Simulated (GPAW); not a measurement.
# Near-edge structure at the As K edge of zinc-blende (AlAs)₁₋ₓ(InAs)ₓ at x = 0.75, part 3 of 3

What does the As K edge look like in zinc-blende (AlAs)₁₋ₓ(InAs)ₓ at x = 0.75?

GPAW 26.7.0; X-ray absorption from dipole matrix elements to empty bands, plane-wave PAW PBE.

So far. Step 5 (Spectrum with XCH, As atom 6): Main maxima below 27 eV (height): 3.2 eV (1.46), 12.0 eV (0.87) and 22.2 eV (0.99). A K edge sees empty p states on the absorber. Step 5 (Spectrum with XCH, As atom 6): The energy difference (zero at 11902 eV) isn't read as a photon energy: for so heavy an absorber the terms left out (the hole's spin, the functional's error) amount to tens of eV or more.

## (7) Spectrum with XCH, Al atom 13

The holes are 8.4 Å apart. The excited electron is kept in the cell, where it fills the lowest empty states and screens the hole. After the field has converged, empty bands are computed with the density fixed and the dipole matrix elements are summed.

The absorber has 2 As at 2.47 Å and 2 As at 2.51 Å (tetrahedral).

xas.py

```python
import numpy as np
from ase import Atoms
from ase.parallel import parprint, paropen
from gpaw import GPAW, PW, FermiDirac, Mixer, MixerDif, setup_paths
from gpaw.test import gen
setup_paths.insert(0, '.')
gen('Al', name='fch1s', xcname='PBE', corehole=(1, 0, 1), write_xml=True)
from gpaw.mpi import world
world.barrier()

atoms = Atoms('InAsInAsInAsInAsInAsInAsAlAsAlAs',
    cell=[[0, 5.95875, 5.95875],
     [5.95875, 0, 5.95875],
     [5.95875, 5.95875, 0]],
    scaled_positions=[[0.9988587, 0.9981654, 0.9992437],
     [0.1255071, 0.1231986, 0.1239394],
     [0.000071, 0.9989503, 0.4994068],
     [0.124768, 0.126035, 0.6236987],
     [0.0005394, 0.4997587, 0.9998292],
     [0.1425355, 0.6188162, 0.1193914],
     [0.9982948, 0.5028592, 0.4997367],
     [0.1424111, 0.6195042, 0.619336],
     [0.5020466, 0.0001114, 0.9987095],
     [0.6194567, 0.1414701, 0.1202877],
     [0.5013666, 0.9978657, 0.5009463],
     [0.6205689, 0.1416187, 0.6183765],
     [0.501278, 0.5002512, 0.0006317],
     [0.6158815, 0.6154917, 0.1348365],
     [0.5010733, 0.5004082, 0.4988279],
     [0.6140907, 0.6136218, 0.636572]],
    pbc=True)
atoms.calc = calc = GPAW(legacy_gpaw=True, mode=PW(400, force_complex_dtype=True), xc='PBE', setups={12: 'fch1s'},
    kpts={'size': (3, 3, 3), 'gamma': True}, occupations=FermiDirac(0.1),
    charge=-1, mixer=Mixer(0.1, 5, 50), maxiter=150,
    convergence={'density': 0.0001, 'eigenstates': 1e-6}, txt='scf.txt')
energy = atoms.get_potential_energy() + calc.get_reference_energy()
ef = calc.get_fermi_level()
out = dict(energy=energy, fermi=ef, forces=atoms.get_forces().tolist())
parprint(f'all-electron energy {energy:.4f} eV, Fermi level {ef:.4f} eV')
ev = np.array([[calc.get_eigenvalues(k, s) for k in range(len(calc.get_ibz_k_points()))] for s in range(calc.get_number_of_spins())])
out['homo'], out['lumo'], out['counts'] = ev[ev < ef].max(), ev[ev > ef].min(), sorted(set((ev < ef).sum((0, 2)).tolist()))
out['filled'] = (ev[:, 0] < ef).sum(1).tolist()

from ase.units import Ha
from gpaw.xas import dipole_matrix_elements
nb = int(calc.get_number_of_electrons() / 2) + 216
top, nb = nb, nb + 8 + nb // 12
nscf = calc.fixed_density(kpts={'size': (4, 4, 4), 'gamma': True}, nbands=nb,
    convergence={'bands': top, 'eigenstates': 5e-3}, maxiter=60, txt='nscf.txt')
cell = atoms.cell.array
ops = [cell.T @ U.T @ np.linalg.inv(cell.T) for U in nscf.wfs.kd.symmetry.op_scc]
E = np.arange(-6, 30, 0.1)
fwhm = np.interp(E, [4, 25], [0.9, 3.5])
Y, X, zero, highest = 0, 0, 1e9, 1e9
for spin in range(nscf.get_number_of_spins()):
    wfs = nscf.wfs
    mine = wfs.bd.get_slice()  # this rank's bands
    A = dipole_matrix_elements(wfs.setups[12])
    eps = np.zeros((wfs.kd.nibzkpts, nb))
    d = np.zeros((3, A.shape[1], wfs.kd.nibzkpts, nb), complex)
    for kpt in wfs.kpt_u:
        if kpt.s == spin and 12 in kpt.P_ani:
            eps[kpt.k, mine] = kpt.eps_n * Ha
            d[:, :, kpt.k, mine] = (kpt.weight * wfs.nspins / 2) ** 0.5 * np.inner(A, kpt.P_ani[12])
    world.sum(eps)
    world.sum(d)
    T = np.einsum('amkn,bmkn->abkn', d, d.conj()).real
    T = sum(np.einsum('ai,ijkn,bj->abkn', R, T, R) for R in ops) / len(ops)
    empty = eps > ef
    zero, highest = min(zero, eps[empty].min()), min(highest, eps[:, top - 1].min())
    lines = [(eps, T, empty)] if spin == 0 else lines + [(eps, T, empty)]
for eps, T, empty in lines:
    f = np.einsum('aakn->akn', T).reshape(3, -1)
    x = eps.ravel() - zero
    w = np.interp(x, E, fwhm) / 2.35482
    g = np.exp(-0.5 * ((E[:, None] - x) / w) ** 2) / (w * (2 * np.pi) ** 0.5)
    Y = Y + (f * empty.ravel()) @ g.T
    X = X + (f * ~empty.ravel()) @ g.T
out.update(E=E.round(2).tolist(), xas=Y.tolist(), xes=X.tolist(), zero=zero, valid=highest - zero, nk=len(eps), nb=nb)
for i in range(0, len(E), 10):
    parprint(f'{E[i]:7.2f}', *(f'{v:10.3e}' for v in Y[:, i]))
import json
with paropen('out.json', 'w') as f:
    json.dump(out, f)
```

Run with:

```sh
> OMP_NUM_THREADS=1 mpirun -n 4 gpaw python xas.py
```

Numbers of over 12 decimals in the logs are rounded to 6 here.

What it wrote:

```text
Input parameters:
  charge: -1
  convergence: {density: 0.0001,
                eigenstates: 1e-06}
  kpts: {gamma: True,
         size: (3, 3, 3)}
  maxiter: 150
  mixer: {backend: pulay,
          beta: 0.1,
          method: separate,
          nmaxold: 5,
          weight: 50}
  mode: {ecut: 400.0,
         force_complex_dtype: True,
         name: pw}
  occupations: {fixmagmom: False,
[...]
*p    :     0.565617
*d    :     0.000000
--------------------------------

Diagonalizing with gridspacing h=0.050

state   all-electron     PAW
-------------------------------
3s:      -0.681863    -0.682021
3p:      -0.434383    -0.434559
*d:                   -0.135907
*f:                   -0.021975
-------------------------------
all-electron energy -1463576.1704 eV, Fermi level 5.7934 eV
[...]
28.00  5.138e-06  5.139e-06  5.190e-06
  29.00  5.072e-06  5.074e-06  5.054e-06
[key lines of the parts left out:]
Converged after 16 iterations.
Dipole moment: (-21.914411, -22.512174, -19.405933) |e|*Ang
Free energy:    -73.249262
Fermi level: 5.79341
```

Run time: 9.6 min. Hardware: 4 MPI ranks of Arm Neoverse V2, shared host; peak memory 0.96 GiB.

The Al K spectrum, Al atom 13, excited-electron core hole (neutral cell) (energy from the lowest empty level; intensity scaled to a mean of 1 over the first 20 eV):

```tsv
E (eV)	isotropic	ε ∥ x	ε ∥ z
-2.0	0.00	0.00	0.00
-1.5	0.00	0.00	0.00
-1.0	0.01	0.01	0.01
-0.5	0.18	0.16	0.21
0.0	0.84	0.79	0.94
0.5	1.39	1.31	1.54
1.0	1.55	1.50	1.67
1.5	1.31	1.31	1.32
2.0	1.28	1.24	1.34
2.5	2.31	2.34	2.24
3.0	2.34	2.50	2.02
3.5	1.53	1.58	1.44
4.0	1.13	1.16	1.08
4.5	0.92	0.94	0.88
5.0	1.00	1.00	1.00
5.5	1.01	0.99	1.05
6.0	0.89	0.86	0.95
6.5	0.86	0.84	0.90
7.0	0.90	0.89	0.92
7.5	0.97	0.97	0.95
8.0	1.05	1.08	1.01
8.5	1.14	1.16	1.10
9.0	1.21	1.22	1.20
9.5	1.25	1.24	1.27
10.0	1.22	1.21	1.23
10.5	1.11	1.11	1.11
11.0	0.96	0.96	0.95
11.5	0.80	0.80	0.80
12.0	0.66	0.66	0.67
12.5	0.58	0.57	0.58
13.0	0.54	0.55	0.54
13.5	0.56	0.58	0.54
14.0	0.62	0.64	0.58
14.5	0.68	0.70	0.64
15.0	0.72	0.74	0.70
15.5	0.73	0.74	0.73
16.0	0.72	0.72	0.72
16.5	0.69	0.69	0.70
17.0	0.68	0.68	0.68
17.5	0.70	0.70	0.70
18.0	0.73	0.73	0.73
18.5	0.76	0.75	0.77
19.0	0.78	0.77	0.81
19.5	0.79	0.77	0.83
20.0	0.80	0.78	0.85
20.5	0.82	0.80	0.86
21.0	0.84	0.82	0.88
21.5	0.86	0.85	0.88
22.0	0.87	0.86	0.88
22.5	0.86	0.85	0.87
23.0	0.84	0.83	0.85
23.5	0.82	0.82	0.82
24.0	0.80	0.80	0.80
24.5	0.80	0.80	0.79
25.0	0.79	0.80	0.78
25.5	0.79	0.80	0.78
26.0	0.78	0.79	0.77
26.5	0.76	0.77	0.75
27.0	0.74	0.75	0.74
27.5	0.73	0.72	0.73
28.0	0.71	0.71	0.72
```

Main maxima below 24 eV (height): 1.0 eV (1.55), 2.8 eV (2.55), 5.3 eV (1.03), 9.6 eV (1.25), 15.4 eV (0.73) and 22.0 eV (0.87). 

The total-energy difference is 1571.96 eV. One term is added: -13.99 eV, since the hole is spin-paired here and a spin-polarised one costs that much less in the free atom (computed apart). The photon energy is then 1557.97 eV. The tabulated edge of the element is 1559 eV. The functional leaves an error of a few eV in such absolute values.

## (8) Summary of results

```yaml
absorber_and_edge: As K, atom 6 of the ground-state input (counted from 1)
surroundings: 1 Al at 2.47 Å and 3 In at 2.61 Å (distorted tetrahedral)
highest_intensity_below_24_ev: 3.2 eV above the zero, height 1.46
```

What this shows: The As K edge of atom 6, with 1 Al at 2.47 Å and 3 In at 2.61 Å (distorted tetrahedral), has its highest intensity of the first 24 eV at 3.2 eV above the zero, 1.5 times the mean level of the first 20 eV (Gaussian full width 2.14 eV up to 4 eV, rising linearly to 3.5 eV at 25 eV). The script folds with a Gaussian, whereas the core hole's own line is a Lorentzian, so the onset is too steep and the first peak too high.

[Banner, clock and machine lines of the logs are left out without a mark of their own.]

[Logs are printed without paths, hosts, clocks, repeated set-up lines and the standing remarks that a program may print on its own settings, such as how far it seeks lower states.]

[Hosts, paths, dates, database ids (printed as entryN), source tags and the programs' standing remarks are cut or masked in the printed files.]

[Lists of maxima count a maximum above −3 eV only where it reaches 4 % of the highest in the window and stands out from its surroundings by 2 % of it (1.5 % where it reaches 55 %); shoulders and weaker maxima are passed over, and of the rest the first, up to two pre-edge ones and the few strongest are named.]
